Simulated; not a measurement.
## (CH2)3 chain with thiolate ends, between Au (111) faces with adatoms

Where do the molecule's levels lie against the Fermi level, and what passes?

Method: DFT PBE, plane waves, PAW; relaxation of a junction, electrodes held but for their tips, in the first sound run; inputs show where later runs differ.

## (1) The structure

The cell holds 58 atoms: 47 Au, 2 S, 3 C and 6 H. Its edges and angles: a = 8.825 Å, b = 8.825 Å, c = 22.121 Å, α = 90.0°, β = 90.0°, γ = 60.0°. Electrodes: Au (111) 3x3 face with an adatom; the apex atoms were set 8.046 Å apart; the free molecule is SCCCS. Regions: lower lead, 28 atoms (28 Au); bridge, 11 atoms (2 S, 3 C and 6 H); upper lead, 19 atoms (19 Au). The structure is stacked along c, and the current runs across the ab planes.

## (2) Relaxing the junction

The bridge and the electrodes' tips relax, while 45 atoms stay at the lead's spacing, so that the ends still repeat as a lead.

File input.yaml:

```yaml
crystal:
  lattice:
    - [8.8246926292, 0.0, 0.0]
    - [4.4123463146, 7.6424079975, 0.0]
    - [0.0, 0.0, 22.1205849733]
  atoms:
    - { symbol: Au, position: [0.833333333, 0.833333333, 0.0] }
    - { symbol: Au, position: [0.833333333, 0.166666667, 0.0] }
    - { symbol: Au, position: [0.833333333, 0.5, 0.0] }
    - { symbol: Au, position: [0.166666667, 0.833333333, 0.0] }
    - { symbol: Au, position: [0.166666667, 0.166666667, 0.0] }
    - { symbol: Au, position: [0.166666667, 0.5, 0.0] }
    - { symbol: Au, position: [0.5, 0.833333333, 0.0] }
    - { symbol: Au, position: [0.5, 0.166666667, 0.0] }
    - { symbol: Au, position: [0.5, 0.5, 0.0] }
    - { symbol: Au, position: [0.944444444, 0.944444444, 0.108576564] }
    - { symbol: Au, position: [0.944444444, 0.277777778, 0.108576564] }
    - { symbol: Au, position: [0.944444444, 0.611111111, 0.108576564] }
    - { symbol: Au, position: [0.277777778, 0.944444444, 0.108576564] }
    - { symbol: Au, position: [0.277777778, 0.277777778, 0.108576564] }
    - { symbol: Au, position: [0.277777778, 0.611111111, 0.108576564] }
    - { symbol: Au, position: [0.611111111, 0.944444444, 0.108576564] }
    - { symbol: Au, position: [0.611111111, 0.277777778, 0.108576564] }
    - { symbol: Au, position: [0.611111111, 0.611111111, 0.108576564] }
    - { symbol: Au, position: [0.055555556, 0.055555556, 0.217153129] }
    - { symbol: Au, position: [0.055555556, 0.388888889, 0.217153129] }
    - { symbol: Au, position: [0.055555556, 0.722222222, 0.217153129] }
    - { symbol: Au, position: [0.388888889, 0.055555556, 0.217153129] }
    - { symbol: Au, position: [0.388888889, 0.388888889, 0.217153129] }
    - { symbol: Au, position: [0.388888889, 0.722222222, 0.217153129] }
    - { symbol: Au, position: [0.722222222, 0.055555556, 0.217153129] }
    - { symbol: Au, position: [0.722222222, 0.388888889, 0.217153129] }
    - { symbol: Au, position: [0.722222222, 0.722222222, 0.217153129] }
    - { symbol: Au, position: [0.5, 0.5, 0.318129334] }
    - { symbol: S, position: [0.45962291, 0.627614169, 0.413114398] }
    - { symbol: C, position: [0.685133943, 0.497360803, 0.438089648] }
    - { symbol: C, position: [0.716823718, 0.55073213, 0.500480426] }
    - { symbol: C, position: [0.620914761, 0.515410522, 0.551133961] }
    - { symbol: S, position: [0.685307294, 0.55860117, 0.624306778] }
    - { symbol: H, position: [0.720918907, 0.359329408, 0.437937187] }
    - { symbol: H, position: [0.767905647, 0.513244741, 0.404769377] }
    - { symbol: H, position: [0.680162616, 0.689343073, 0.500094312] }
    - { symbol: H, position: [0.8583229, 0.475752967, 0.508953263] }
    - { symbol: H, position: [0.479039006, 0.598753962, 0.546993856] }
    - { symbol: H, position: [0.652011949, 0.378793587, 0.550363646] }
    - { symbol: Au, position: [0.5, 0.5, 0.681870666] }
    - { symbol: Au, position: [0.277777778, 0.277777778, 0.782846871] }
    - { symbol: Au, position: [0.277777778, 0.611111111, 0.782846871] }
    - { symbol: Au, position: [0.277777778, 0.944444444, 0.782846871] }
    - { symbol: Au, position: [0.611111111, 0.277777778, 0.782846871] }
    - { symbol: Au, position: [0.611111111, 0.611111111, 0.782846871] }
    - { symbol: Au, position: [0.611111111, 0.944444444, 0.782846871] }
    - { symbol: Au, position: [0.944444444, 0.277777778, 0.782846871] }
    - { symbol: Au, position: [0.944444444, 0.611111111, 0.782846871] }
    - { symbol: Au, position: [0.944444444, 0.944444444, 0.782846871] }
    - { symbol: Au, position: [0.388888889, 0.388888889, 0.891423436] }
    - { symbol: Au, position: [0.388888889, 0.722222222, 0.891423436] }
    - { symbol: Au, position: [0.388888889, 0.055555556, 0.891423436] }
    - { symbol: Au, position: [0.722222222, 0.388888889, 0.891423436] }
    - { symbol: Au, position: [0.722222222, 0.722222222, 0.891423436] }
    - { symbol: Au, position: [0.722222222, 0.055555556, 0.891423436] }
    - { symbol: Au, position: [0.055555556, 0.388888889, 0.891423436] }
    - { symbol: Au, position: [0.055555556, 0.722222222, 0.891423436] }
    - { symbol: Au, position: [0.055555556, 0.055555556, 0.891423436] }
kpoints:
  mp_grid: { grid: [2, 2, 1] }
scf:
  occupations: { method: fermi_dirac, width: 0.1 }
hamiltonian:
  xc: pbe
relax:
  constraints:
    - { sites: [0, 1, 2, 3, 4, 5, 6, 7, 8, 9, 10, 11, 12, 13, 14, 15, 16, 17, 18, 19, 20, 21, 22, 23, 24, 25, 26, 40, 41, 42, 43, 44, 45, 46, 47, 48, 49, 50, 51, 52, 53, 54, 55, 56, 57] }
  f_tol: 0.05
  max_steps: 35
```

Started as:

```console
$ dft run input.yaml --threads 4 --pin off --max-ram 16384MiB --backend cpu --events-out ev --progress --plain --runs-dir out
```

Numbers of over 12 decimals in the logs are rounded to 6 here.

The program printed:

```text
Engine: dft, aarch64-unknown-linux-gnu
Pseudopotentials: kind: paw
Pseudopotential: Au, paw, valence charge 19, recommended cutoff 420 eV (normal), Au.paw
Pseudopotential: S, paw, valence charge 6, recommended cutoff 420 eV (normal), S.paw
Pseudopotential: C, paw, valence charge 4, recommended cutoff 420 eV (normal), C.paw
Pseudopotential: H, paw, valence charge 1, recommended cutoff 420 eV (normal), H.paw
Functional definition: PBE
  parameter kappa = 0.804
  parameter beta = 0.066725
  exchange = pbe_x(kappa = kappa, mu = beta*pi^2/3)
  correlation = pbe_c(beta = beta)
Crystal: 58 atoms, lattice volume = 1491.854 Å³
Basis set: ecut = 420 eV, 29131 PW (Γ), exchange–correlation on 120×120×300 points (8 copies of the dense FFT grid, shifted against one another)
Bands: 554, of which v1, the nominal top of the filled ones, is band 462 counted from 1 (461 counted from 0)
Symmetry: 1 space group operations
Space group: P1 (ITA 1), of the structure as read, at distance tolerance 1.1e-4 Å
k-points: 4
Non-local potential: Au, projectors of the file, l = 0: 3, l = 1: 2, l = 2: 2, l = 3: 1
Non-local potential: S, projectors of the file, l = 0: 2, l = 1: 2, l = 2: 2
Non-local potential: C, projectors of the file, l = 0: 2, l = 1: 2, l = 2: 1
Non-local potential: H, projectors of the file, l = 0: 2, l = 1: 1
PAW form: soft (Blöchl's): semilocal exchange-correlation on the pseudo side does not see the compensation charge
PAW one-centre angular grid: Au, 590 points (default); XC on 64 Gauss nodes
PAW one-centre angular grid: S, 110 points (default); XC on 64 Gauss nodes
PAW one-centre angular grid: C, 110 points (default); XC on 64 Gauss nodes
PAW one-centre angular grid: H, 110 points (default); XC on 64 Gauss nodes
Initial density: superposition of atomic densities (neutral atoms: chi_scale 0, normalization atom), corrected by the library's trained network
Initial wavefunctions: pseudopotential atomic-orbital guess
Functional: x = pbe(κ = 0.804, μ = 0.219515), c = pbe(β = 0.066725)
SCF iter   1: F=—  HF=-620663.746371 eV  |F-HF|=—  |Δ(HF+E_count)|=         —  Δρ=4.90e-3  dr2=6.69e0  ethr=1.77e-3  ⟨swp⟩=6.0  Hψ=8363  notcnv=0  defer=125
preconditioner: auto → LDOS  [metal: Δε(μ)=0.036 eV  Ē_g=8.883 eV  σ=0.100 eV  W_gap=0.09  n_scr=412 (ndim 8)  ℏωp=22.5 eV  f_vac=0.340  D(μ)=34.03/eV (n_scr^D=212)  β→1.0]
SCF iter   2: F=—  HF=-620663.470275 eV  |F-HF|=—  |Δ(HF+E_count)|=   2.76e-1  Δρ=5.46e-3  dr2=1.97e0  ethr=7.25e-4  ⟨swp⟩=2.0  Hψ=2589  notcnv=0  defer=252
SCF iter   3: F=—  HF=-620663.378505 eV  |F-HF|=—  |Δ(HF+E_count)|=   9.18e-2  Δρ=1.25e-3  dr2=3.13e-1  ethr=2.13e-4  ⟨swp⟩=1.2  Hψ=2553  notcnv=0  defer=244
SCF iter   4: F=—  HF=-620663.366593 eV  |F-HF|=—  |Δ(HF+E_count)|=   1.19e-2  Δρ=7.03e-4  dr2=2.64e-2  ethr=3.39e-5  ⟨swp⟩=2.0  Hψ=2774  notcnv=0  defer=244
SCF iter   5: F=—  HF=-620663.365265 eV  |F-HF|=—  |Δ(HF+E_count)|=   1.33e-3  Δρ=4.06e-4  dr2=1.19e-2  ethr=2.86e-6  ⟨swp⟩=2.0  Hψ=3184  notcnv=0  defer=243
SCF iter   6: F=—  HF=-620663.364415 eV  |F-HF|=—  |Δ(HF+E_count)|=   8.49e-4  Δρ=1.44e-4  dr2=8.42e-4  ethr=1.29e-6  ⟨swp⟩=2.0  Hψ=3150  notcnv=0  defer=243
SCF iter   7: F=—  HF=-620663.364284 eV  |F-HF|=—  |Δ(HF+E_count)|=   1.31e-4  Δρ=3.70e-5  dr2=6.25e-5  ethr=9.13e-8  ⟨swp⟩=2.0  Hψ=3057  notcnv=0  defer=243
SCF iter   8: F=-620663.364271 eV  HF=-620663.364276 eV  |F-HF|=5.24e-6  |Δ(HF+E_count)|=   7.94e-6  Δρ=1.32e-5  dr2=6.44e-6  ethr=6.77e-9  ⟨swp⟩=4.0  Hψ=6821  notcnv=0
SCF 1 converged in 8 iterations: F = -620663.364271 eV  dr2 = 6.44e-6
  greatest PAW one-centre occupation: 1.000 electrons in one spin orbital (limit 2), on the Au atom at site 22 (counted from 0), in its partial waves of l = 0
relax step   1: F+E_penalty+E_count = -620663.36427091 eV  Δ(F+E_penalty+E_count) = +0.000e0 eV  max|allowed force component| = 7.321e-1 eV/Å  Δτ_max = 0.0000 Å  (8 SCF iters, dr2 threshold 6.25e-5 eV, accepted)
Initial density: handed on by an earlier stage of this run
Initial wavefunctions: those handed on with the density
iter 1 solved again at ethr=5.87e-5 eV; its pass at ethr=3.10e-3 eV (dr2=5.41e-1 eV) is discarded
SCF iter   1: F=—  HF=-620663.592618 eV  |F-HF|=—  |Δ(HF+E_count)|=         —  Δρ=7.00e-3  dr2=4.71e-1  ethr=5.87e-5  ⟨swp⟩=2.0  Hψ=9536  notcnv=0  defer=153
preconditioner: auto → LDOS  [metal: Δε(μ)=0.103 eV  Ē_g=8.996 eV  σ=0.100 eV  W_gap=0.25  n_scr=412 (ndim 8)  ℏωp=22.5 eV  f_vac=0.342  D(μ)=31.81/eV (n_scr^D=186)  β→1.0]
SCF iter   2: F=—  HF=-620663.546837 eV  |F-HF|=—  |Δ(HF+E_count)|=   4.58e-2  Δρ=2.85e-3  dr2=1.85e-1  ethr=5.10e-5  ⟨swp⟩=3.0  Hψ=3916  notcnv=0  defer=153
SCF iter   3: F=—  HF=-620663.494060 eV  |F-HF|=—  |Δ(HF+E_count)|=   5.28e-2  Δρ=9.55e-4  dr2=1.91e-2  ethr=2.00e-5  ⟨swp⟩=3.0  Hψ=3719  notcnv=0  defer=153
SCF iter   4: F=—  HF=-620663.490699 eV  |F-HF|=—  |Δ(HF+E_count)|=   3.36e-3  Δρ=2.02e-4  dr2=1.15e-3  ethr=2.07e-6  ⟨swp⟩=2.0  Hψ=3510  notcnv=0  defer=183
SCF iter   5: F=—  HF=-620663.490580 eV  |F-HF|=—  |Δ(HF+E_count)|=   1.19e-4  Δρ=6.46e-5  dr2=1.59e-4  ethr=1.25e-7  ⟨swp⟩=2.8  Hψ=3634  notcnv=0  defer=183
SCF iter   6: F=-620663.490544 eV  HF=-620663.490555 eV  |F-HF|=1.11e-5  |Δ(HF+E_count)|=   2.45e-5  Δρ=2.44e-5  dr2=1.46e-5  ethr=3.63e-9  ⟨swp⟩=3.0  Hψ=8781  notcnv=0
SCF 2 converged in 6 iterations: F = -620663.490544 eV  dr2 = 1.46e-5
relax step   2: F+E_penalty+E_count = -620663.49054436 eV  Δ(F+E_penalty+E_count) = -1.263e-1 eV  max|allowed force component| = 1.071e0 eV/Å  Δτ_max = 0.1930 Å  (6 SCF iters, dr2 threshold 3.35e-5 eV, accepted)
SCF iter   1: F=—  HF=-620663.705923 eV  |F-HF|=—  |Δ(HF+E_count)|=         —  Δρ=7.70e-3  dr2=4.61e-1  ethr=4.65e-4  ⟨swp⟩=6.8  Hψ=6289  notcnv=0  defer=196
preconditioner: auto → LDOS  [metal: Δε(μ)=0.107 eV  Ē_g=8.994 eV  σ=0.100 eV  W_gap=0.25  n_scr=412 (ndim 8)  ℏωp=22.5 eV  f_vac=0.342  D(μ)=31.94/eV (n_scr^D=186)  β→1.0]
SCF iter   2: F=—  HF=-620663.643798 eV  |F-HF|=—  |Δ(HF+E_count)|=   6.21e-2  Δρ=2.61e-3  dr2=1.49e-1  ethr=4.99e-5  ⟨swp⟩=3.0  Hψ=3790  notcnv=0  defer=231
SCF iter   3: F=—  HF=-620663.601378 eV  |F-HF|=—  |Δ(HF+E_count)|=   4.24e-2  Δρ=9.03e-4  dr2=1.56e-2  ethr=1.62e-5  ⟨swp⟩=3.0  Hψ=3897  notcnv=0  defer=231
SCF iter   4: F=—  HF=-620663.598651 eV  |F-HF|=—  |Δ(HF+E_count)|=   2.73e-3  Δρ=1.40e-4  dr2=3.40e-4  ethr=1.69e-6  ⟨swp⟩=3.0  Hψ=3913  notcnv=0  defer=218
SCF iter   5: F=-620663.598580 eV  HF=-620663.598606 eV  |F-HF|=2.65e-5  |Δ(HF+E_count)|=   4.44e-5  Δρ=3.29e-5  dr2=3.64e-5  ethr=7.77e-9  ⟨swp⟩=3.0  Hψ=8331  notcnv=0
SCF 3 converged in 5 iterations: F = -620663.598580 eV  dr2 = 3.64e-5
[...]
SCF converged after 3 iterations
Free energy (F): -620663.697365 eV
Harris-Foulkes:  -620663.697365 eV  (|F-HF|=9.31e-10)
Internal energy: -620662.669293 eV  (E = F + TS)
E sigma→0 (E₀):  -620663.183329 eV
Entropy (-TS):   -1.028072 eV (-17.725 meV/atom)
Fermi energy:    9.173629 eV
--- Per-component energies (eV) ---
  E_band       = -19561.835420
  E_kinetic    = 28951.313824
  E_local      = -751376.618537  (includes V_loc(G=0)·N_el)
  E_nonlocal   = 3643.902605
  E_hartree    = 364785.118526
  E_xc         = -11076.110964
  E_vxc        = -13312.559200  (∫ρ·V_xc dr)
  E_paw        = -457722.098932  (= ΣΔE_a)
  E_vpaw       = -17038.166716  (= ΣTr[D̂ρ^β])
  E_aug_tail   = 0.057376  (compensation charges beyond the density's cutoff)
  E_ewald      = 202131.766807
  E_smearing   = -1.028072  (= −TS)
  E_closure    = 0.000000  (closes the sum)
  Σ components = -620663.697365   (vs F -620663.697365, Δ=0.00e0)
--- Forces (eV/Å), atoms counted from 1 ---
  atom   1  Au    -0.01446320     0.00765180    -0.00883565
  atom   2  Au     0.00122977     0.00305821     0.00270194
  atom   3  Au     0.00640174    -0.00423606     0.00518848
  atom   4  Au     0.00874344     0.00580360    -0.00346801
  atom   5  Au     0.00080395     0.00643734     0.00914129
  atom   6  Au    -0.00764923    -0.01102198    -0.00361866
  atom   7  Au     0.00722192     0.00798643     0.00326915
  atom   8  Au     0.00021672    -0.00866990     0.00071127
  atom   9  Au     0.00524101    -0.00183651     0.01133470
  atom  10  Au    -0.00815997    -0.00411397    -0.23548076
  atom  11  Au    -0.05648258     0.03384846    -0.18586628
  atom  12  Au    -0.01042140     0.01108938    -0.22994181
  atom  13  Au     0.00516178    -0.06557356    -0.17453455
  atom  14  Au     0.06736054     0.03349091    -0.16290456
  atom  15  Au     0.00060730    -0.00259775    -0.31386239
  atom  16  Au    -0.00030345    -0.00976319    -0.21227143
  atom  17  Au    -0.00515504    -0.00114118    -0.31009183
  atom  18  Au     0.00749479     0.00754330    -0.32724419
  atom  19  Au    -0.00608629     0.01419122     0.10288916
  atom  20  Au    -0.02941999    -0.00787596     0.08123187
  atom  21  Au    -0.07279517     0.05133919     0.13350647
  atom  22  Au    -0.01278305    -0.00938117     0.07284983
  atom  23  Au    -0.31347909    -0.16995230     0.03529724
  atom  24  Au     0.02265657     0.27238533     0.12010943
  atom  25  Au     0.01139413    -0.10909694     0.12821835
  atom  26  Au     0.24888701    -0.10352466     0.16778528
  atom  27  Au     0.09910311     0.05093713     0.11468441
  atom  28  Au     0.00238138    -0.00299200     0.00927179
  atom  29  S      0.00473457    -0.00337900    -0.00529943
  atom  30  C     -0.00113950    -0.02529866    -0.00370639
  atom  31  C      0.03025371     0.00009150    -0.01201651
  atom  32  C     -0.04855209    -0.01026161     0.01584931
  atom  33  S     -0.01648660    -0.00718070     0.00373616
  atom  34  H      0.02063355     0.02871525    -0.00077078
  atom  35  H     -0.01686686     0.00263106     0.00859405
  atom  36  H     -0.02162147    -0.02800529     0.00374388
  atom  37  H     -0.02505312     0.02156997    -0.00361445
  atom  38  H      0.04430154    -0.02632092     0.01233045
  atom  39  H      0.01673460     0.04431057    -0.01711908
  atom  40  Au     0.00936084     0.00027816    -0.00788555
[...]
atom  47  Au     0.12640617    -0.06956656    -0.11240824
  atom  48  Au    -0.02615877     0.00308822    -0.09475680
  atom  49  Au    -0.00520974     0.01570278    -0.06867288
  atom  50  Au     0.00816657     0.01491478     0.32702682
  atom  51  Au    -0.01208133    -0.00975029     0.30720131
  atom  52  Au    -0.02106510     0.00979380     0.22283042
  atom  53  Au    -0.00957435     0.00309348     0.29603406
  atom  54  Au    -0.05506318    -0.04547328     0.16616007
  atom  55  Au     0.01655093     0.07274258     0.15478272
  atom  56  Au    -0.00259309    -0.00967537     0.22841513
  atom  57  Au     0.05795926    -0.02708502     0.18516667
  atom  58  Au     0.00344319     0.00184144     0.22785249
  max |Σ_I F_I| component: 5.07e-5 eV/Å
--- Relaxed structure (23 steps of the walk, 23 accepted, 0 SCFs on fresh bases) ---
  F+E_penalty+E_count = -620663.69736526 eV   max|allowed force component| = 4.855e-2 eV/Å
  atoms:
    - { symbol: Au, position: [0.833333333, 0.833333, 0.0] }
    - { symbol: Au, position: [0.833333, 0.166667, 0.0] }
    - { symbol: Au, position: [0.833333, 0.500000, 0.0] }
    - { symbol: Au, position: [0.166667, 0.833333, 0.0] }
    - { symbol: Au, position: [0.166667, 0.166667, 0.0] }
    - { symbol: Au, position: [0.166667, 0.500000, 0.0] }
    - { symbol: Au, position: [0.500000, 0.833333, 0.0] }
    - { symbol: Au, position: [0.500000, 0.166667, 0.0] }
    - { symbol: Au, position: [0.500000, 0.500000, 0.0] }
    - { symbol: Au, position: [0.944444444, 0.944444, 0.108577] }
    - { symbol: Au, position: [0.944444, 0.277777778, 0.108577] }
    - { symbol: Au, position: [0.944444, 0.611111111, 0.108577] }
    - { symbol: Au, position: [0.277778, 0.944444, 0.108577] }
    - { symbol: Au, position: [0.277778, 0.277777778, 0.108577] }
    - { symbol: Au, position: [0.277778, 0.611111111, 0.108577] }
    - { symbol: Au, position: [0.611111, 0.944444, 0.108577] }
    - { symbol: Au, position: [0.611111, 0.277777778, 0.108577] }
    - { symbol: Au, position: [0.611111111, 0.611111111, 0.108577] }
    - { symbol: Au, position: [0.055555556, 0.055556, 0.217153129] }
    - { symbol: Au, position: [0.055556, 0.388889, 0.217153129] }
    - { symbol: Au, position: [0.055556, 0.722222222, 0.217153129] }
    - { symbol: Au, position: [0.388889, 0.055556, 0.217153129] }
    - { symbol: Au, position: [0.388889, 0.388889, 0.217153129] }
    - { symbol: Au, position: [0.388889, 0.722222222, 0.217153129] }
    - { symbol: Au, position: [0.722222222, 0.055556, 0.217153129] }
    - { symbol: Au, position: [0.722222, 0.388889, 0.217153129] }
    - { symbol: Au, position: [0.722222, 0.722222222, 0.217153129] }
    - { symbol: Au, position: [0.491516, 0.498700, 0.314869] }
    - { symbol: S, position: [0.509633, 0.496408, 0.416876] }
    - { symbol: C, position: [0.722919, 0.304157, 0.435492] }
    - { symbol: C, position: [0.782567, 0.334848, 0.496820] }
    - { symbol: C, position: [0.654443, 0.357046, 0.547440] }
    - { symbol: S, position: [0.672265, 0.488654, 0.607583] }
    - { symbol: H, position: [0.707150, 0.188139, 0.436073] }
    - { symbol: H, position: [0.818037, 0.285623, 0.400260] }
    - { symbol: H, position: [0.794044, 0.453332, 0.493754] }
    - { symbol: H, position: [0.914106, 0.225317, 0.507267] }
    - { symbol: H, position: [0.519120, 0.426666, 0.530356] }
    - { symbol: H, position: [0.680826, 0.229994, 0.565409] }
    - { symbol: Au, position: [0.498904, 0.499866, 0.685552] }
    - { symbol: Au, position: [0.277778, 0.277777778, 0.782846871] }
    - { symbol: Au, position: [0.277778, 0.611111111, 0.782846871] }
    - { symbol: Au, position: [0.277778, 0.944444, 0.782846871] }
    - { symbol: Au, position: [0.611111, 0.277777778, 0.782846871] }
    - { symbol: Au, position: [0.611111111, 0.611111111, 0.782846871] }
    - { symbol: Au, position: [0.611111, 0.944444, 0.782846871] }
    - { symbol: Au, position: [0.944444, 0.277777778, 0.782846871] }
    - { symbol: Au, position: [0.944444, 0.611111111, 0.782846871] }
    - { symbol: Au, position: [0.944444444, 0.944444, 0.782846871] }
    - { symbol: Au, position: [0.388889, 0.388889, 0.891423436] }
    - { symbol: Au, position: [0.388889, 0.722222222, 0.891423436] }
    - { symbol: Au, position: [0.388889, 0.055556, 0.891423436] }
    - { symbol: Au, position: [0.722222, 0.388889, 0.891423436] }
    - { symbol: Au, position: [0.722222, 0.722222222, 0.891423436] }
    - { symbol: Au, position: [0.722222222, 0.055556, 0.891423436] }
    - { symbol: Au, position: [0.055556, 0.388889, 0.891423436] }
    - { symbol: Au, position: [0.055556, 0.722222222, 0.891423436] }
    - { symbol: Au, position: [0.055555556, 0.055556, 0.891423436] }
```

Run time: 28 min. Hardware: 4 threads of Arm Neoverse V1, shared host; peak memory 11 GiB.

This run has no spin polarisation although its electron count is odd.

The steps of the relaxation (22 of 23):

```tsv
step	energy less that of the first step (eV)	largest force component (eV/Å)
1	0.0000	0.7321
2	-0.1263	1.0712
3	-0.2343	0.2700
4	-0.2606	0.1065
5	-0.2728	0.1003
6	-0.2846	0.1407
7	-0.2929	0.2487
8	-0.2983	0.2934
9	-0.3037	0.3008
10	-0.3083	0.2650
11	-0.3119	0.1710
13	-0.3199	0.1541
14	-0.3224	0.1264
15	-0.3243	0.1204
16	-0.3263	0.0922
17	-0.3279	0.0931
18	-0.3291	0.0834
19	-0.3307	0.0523
20	-0.3321	0.0402
21	-0.3326	0.0804
22	-0.3331	0.0484
23	-0.3331	0.0486
```

The atoms that moved most (Å):

```tsv
atom	dx	dy	dz	length
H37	-0.613	-1.914	-0.037	2.010
H35	-0.562	-1.740	-0.100	1.831
H36	-0.036	-1.804	-0.140	1.810
C31	-0.372	-1.650	-0.081	1.693
H34	-0.877	-1.308	-0.041	1.576
C30	-0.519	-1.477	-0.057	1.566
H38	-0.406	-1.315	-0.368	1.425
C32	-0.403	-1.210	-0.082	1.278
```

Numbers from this step:

| Item | Value |
| --- | --- |
| energy at zero smearing | -620663.1833 eV |

The largest force component on a free atom ends at 0.049 eV/Å, under the limit of 0.05. The apex atoms end 8.20 Å apart, and their nearest bridge atoms lie at 2.26 Å (Au–S) and 2.27 Å (Au–S).

[end of part 1 of 3]

[Logs are printed without paths, hosts, clocks, repeated set-up lines and the standing remarks that a program may print on its own settings, such as how far it seeks lower states.]

[Hosts, paths, dates, database ids (printed as entryN), source tags and the programs' standing remarks are cut or masked in the printed files.]
